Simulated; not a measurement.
# Voltage across a doubly gated 1T-ZrSe₂ bilayer from the polarisabilities of its free monolayers

I have a full calculation of an AA-stacked 1T-ZrSe₂ bilayer between two oppositely charged gates, and I want to know whether its voltages make sense. In a dual-gated device the gate charge sets the displacement field, which shifts the levels of one sheet against those of the other, and the voltage is what the circuit must supply. If free monolayers already give that voltage, a first design of a new stack needs only its geometry, and no new calculation in a field.

## From Gauss's law to a length

I take the normal as $z$ and average all fields over the plane. The gates carry $+\sigma$ and $-\sigma$, and the bilayer between them is neutral. Gauss's law, $dD/dz=\rho_{\rm gate}$, with no field outside the gates, gives $D=\sigma$ everywhere between them. In the vacuum parts the field is therefore

$$F_0=\frac{\sigma}{\varepsilon_0}.$$

Inside each monolayer the induced charge $\rho_{\rm ind}=-dP/dz$ lowers the field to $F=(\sigma-P)/\varepsilon_0$. The voltage is the integral from the positive gate to the negative one:

$$V=\int_0^d F\,dz=F_0d-\frac{1}{\varepsilon_0}\int_0^d P\,dz .$$

As $P$ vanishes at both gates, integration by parts gives

$$\int_0^d P\,dz=-\int_0^d z\,\frac{dP}{dz}\,dz=\int_0^d z\,\rho_{\rm ind}\,dz,$$

which is the induced dipole per area. Up to here nothing has been approximated except that the gates are ideal planes.

Now I need the dipole of each sheet. A neutral, uniformly polarised sheet makes no averaged field outside itself, so its neighbour still sees $F_0$. This is the first approximation: it requires that the responses of the two sheets do not overlap. The second is linear response, a dipole $\alpha_iF_0$ per cell of area $A_i$. Here $\alpha_i$ refers to the field outside the monolayer, so the depolarisation within a monolayer is already in it. The sum over sheets gives

$$V=F_0(d-\ell),\qquad \ell=\sum_i\frac{\alpha_i}{\varepsilon_0A_i},\qquad \frac{C}{A}=\frac{\sigma}{V}=\frac{\varepsilon_0}{d-\ell}.$$

I call $d_v=d-\ell$ the electrostatic distance: the spacing of an empty capacitor with the same capacitance.

| quantity | symbol | value | unit | origin |
| --- | --- | --- | --- | --- |
| dipole of a cell per unit field along the normal, free 1T-ZrSe₂ monolayer, atoms held, small fields | $\alpha_a$ | 0.3553 | e Å²/V | computed [1] |
| area of its cell | $A_a$ | 12.21 | Å² | computed [1] |
| distance between the gates' charge planes | $d$ | 19.25 | Å | computed [2] |
| distance from the outermost atoms to each gate | $g$ | 5.000 | Å | computed [2] |
| charge density on each gate, in elementary charges | $n$ | 1.50×10¹³ | cm⁻² | chosen condition |
| area of the stack's own cell | $A_s$ | 12.15 | Å² | computed [2] |
| distance between the mid-planes of neighbouring sheets | $d_{12}$ | 6.056 | Å | computed [3] |

[1] Computed: unnamed code, plane-wave DFT, PBE-D3(BJ), built-in PAW; response to a field along the normal, atoms held.

[2] Computed: unnamed code, plane-wave DFT, PBE-D3(BJ), built-in PAW; response to a displacement field between two gates.

[3] Computed: unnamed code, plane-wave DFT, PBE-D3(BJ), built-in PAW.

Constants: $e$ = 1.6022×10⁻¹⁹ C; $\varepsilon_0$ = 8.8542×10⁻¹² F/m.

## The numbers

The chosen charge, with $10^4\ \mathrm{cm^2}$ to the square metre, is

$$\sigma=(1.50\times10^{13})\times10^{4}\times(1.6022\times10^{-19})=0.02403\ \mathrm{C/m^2}.$$

The displacement field follows, with $10^{-9}$ turning V/m into V/nm:

$$\frac{D}{\varepsilon_0}=\frac{0.02403}{8.8542\times10^{-12}}\times10^{-9}=2.714\ \mathrm{V/nm}.$$

For the polarisability I want the permittivity in matching units:

$$\tilde\varepsilon_0=\frac{8.8542\times10^{-12}}{1.6022\times10^{-19}}\times10^{-10}=0.005526\ \frac{e}{\mathrm{V\,Å}}.$$

The two equal sheets then give

$$\ell=\frac{2\alpha_a}{\tilde\varepsilon_0A_a}=\frac{2\times0.3553}{0.005526\times12.21}=10.53\ \mathrm{Å},$$

$$d_v=19.25-10.53=8.720\ \mathrm{Å}.$$

With 10 Å to the nanometre, the voltage is

$$V=2.714\times\frac{8.720}{10}=2.367\ \mathrm{V}.$$

The empty capacitor would need $V_0=2.714\times19.25/10=5.224$ V, so the bilayer removes more than half. The capacitance, with $1\ \mathrm{F/m^2}=100\ \mathrm{µF/cm^2}$, is

$$\frac{C}{A}=\frac{8.8542\times10^{-12}}{8.720\times10^{-10}}\times100=1.015\ \mathrm{µF/cm^2}.$$

## Where the stack begins

The result can be read as two vacuum gaps in series with the stack, but $d_v$ is shorter than the two gaps $g$ together. A stack bounded by its outermost nuclei would have to contribute a negative length. The electrons respond beyond those nuclei, so the boundary must lie farther out. If I allot each sheet a thickness $d_{12}$, the series form is

$$d_v=(d-2d_{12})+(2d_{12}-\ell),$$

and both terms are positive.

## A second estimate, with the stack's cell

The bilayer's cell is slightly smaller than the free sheet's. For a slab of thickness $t$ and permittivity $\varepsilon$, the inner field is $F_0/\varepsilon$ and the voltage removed is $F_0t(1-1/\varepsilon)$. Hence $\alpha=\varepsilon_0At(1-1/\varepsilon)$, which follows the volume $At$. If each monolayer roughly keeps its volume and its $\varepsilon$, it keeps its dipole per cell, and I should divide by $A_s$:

$$d_v'=19.25-\frac{2\times0.3553}{0.005526\times12.15}=8.666\ \mathrm{Å}.$$

## Against the full calculation

The reference is a plane-wave DFT calculation with PBE-D3(BJ) and explicit gate charges. Its voltage is the potential behind one gate less that behind the other, less the same difference without charge.

Computed voltage against displacement field (computed: unnamed code, plane-wave DFT, PBE-D3(BJ), built-in PAW; response to a displacement field between two gates):

| D/ε₀ (V/nm) | voltage (V) |
| --- | --- |
| −1.810 | −1.562 |
| 0 | 0 |
| 0.9048 | 0.7816 |
| 1.810 | 1.562 |
| 2.714 | 2.341 |
| 3.619 | 3.114 |

The slope of a straight line fitted to all these points is the reference for the electrostatic distance. The points are nearly linear, but not quite: the ratio of voltage to field falls by about 0.4 % from the smallest positive field to the largest, more than rounding allows.

| quantity | model | reference value | unit | model less reference |
| --- | --- | --- | --- | --- |
| electrostatic distance; reference: straight line fitted to all tabulated points, explicit gate charges | 8.720 | 8.618 (a) | Å | +0.10 (+1.2 %) |
| electrostatic distance with the stack's cell area | 8.666 | 8.618 (a) | Å | +0.048 (+0.6 %) |
| voltage at the chosen charge; reference: potential behind one gate less behind the other, less its value without charge | 2.367 | 2.341 (a) | V | +0.026 (+1.1 %) |

(a) Full calculation, as in [2].

The free monolayers give the computed voltage to about one per cent. The voltages of the full calculation therefore make sense, and for a first design with the atoms held the estimate is enough. Its distance is too long by 0.10 Å, so the computed bilayer screens about one per cent more than two free sheets. At constant volume the smaller cell would account for 0.054 Å of this, but the monolayers do not keep their volume: in the full calculation their outer atomic planes move apart by only about 0.2 % in the stack, while the area shrinks by about 0.5 %. For a slab of fixed $\varepsilon$ the length $\alpha/(\varepsilon_0A)=t(1-1/\varepsilon)$ grows only as the thickness, so the two sheets together gain about 10.53 × 0.2 / 100 = 0.021 Å. More than half of what the second estimate gains therefore rests on an assumption that the stack does not meet. The difference between the smallest-field ratio and the fitted slope is another 10 × 0.7816 / 0.9048 − 8.618 = 0.020 Å; my polarisability belongs to small fields, so the ratio is its fairer partner. That leaves about 8.720 − 8.618 − 0.021 − 0.020 = 0.061 Å.

The barriers that keep electrons off the gates in the reference cannot explain this remainder. They trim the tail of the density, weaken the screening and lengthen the reference distance, which is the wrong sign. The numerical settings might explain it: the bilayer was computed on a denser k mesh than the free monolayer and on a slightly finer grid along the normal, and no calculation used here repeats the monolayer with the bilayer's settings. Both calculations also warn that the exchange-correlation potential is rough where the density is thin, which is where the tails of the sheets lie. I therefore cannot say how much of the remainder is physical. Overlap between neighbouring monolayers could supply a physical part, since each has a screening length of about 5.3 Å, half of $\ell$, and their mid-planes are only 6.056 Å apart. Its sign is not obvious: the tail of one sheet lies in the reduced field of the other, which weakens the response, while charge moving between the sheets strengthens it. That the second effect wins, and that any of the remainder comes from it, is my conjecture.

The slight curvature has the sign expected when the field narrows the gap and the stack becomes easier to polarise. The bilayer's gap was also computed along this series of fields, but those results are left out here, so nothing above tests this cause. The electrons are also smeared over the levels as at room temperature. Without a field the gap is wide against that smearing, but where a field narrows it enough, thermally excited carriers would add to the screening, and the voltages alone cannot separate the two effects. In either case the estimate must fail once the gap closes: charge then passes from sheet to sheet and a constant $\alpha$ no longer describes the response. ZrSe₂ has a modest indirect gap, which PBE usually makes too small, so if the gap governs the curvature, a real bilayer should stay linear to higher fields than the calculation suggests.

Both calculations use the same functional and hold the atoms still, so their agreement tests the addition of sheets and not the voltage of a real device. Because their k meshes differ, it cannot tell a small departure from additivity from an error of sampling. At steady voltage the Zr and Se planes would also shift against each other, which would shorten $d_v$ and lower the voltage for the same charge.

Wall times in the study that this comes from, which may hold more runs than are used here (PBE-D3(BJ), ZrSe2, cutoff 420 eV), on shared hosts:

| run | atoms | k-mesh | hardware | runs | wall time |
| --- | --- | --- | --- | --- | --- |
| SCF, bands and DOS | 6 | 24×24×1 | 4 threads of Intel Xeon Platinum 8488C (Sapphire Rapids) | 3 | 69 to 77 s each |
| SCF and bands | 6 | 24×24×1 | 4 threads of Intel Xeon Platinum 8488C (Sapphire Rapids) | 3 | 73 to 74 s each |
| SCF, bands and DOS | 3 | 12×12×1 | 2 threads of Arm Neoverse V2 | 1 | 10 s |
| SCF and bands | 3 | 12×12×1 | 2 threads of Arm Neoverse V2 | 2 | 11 s each |
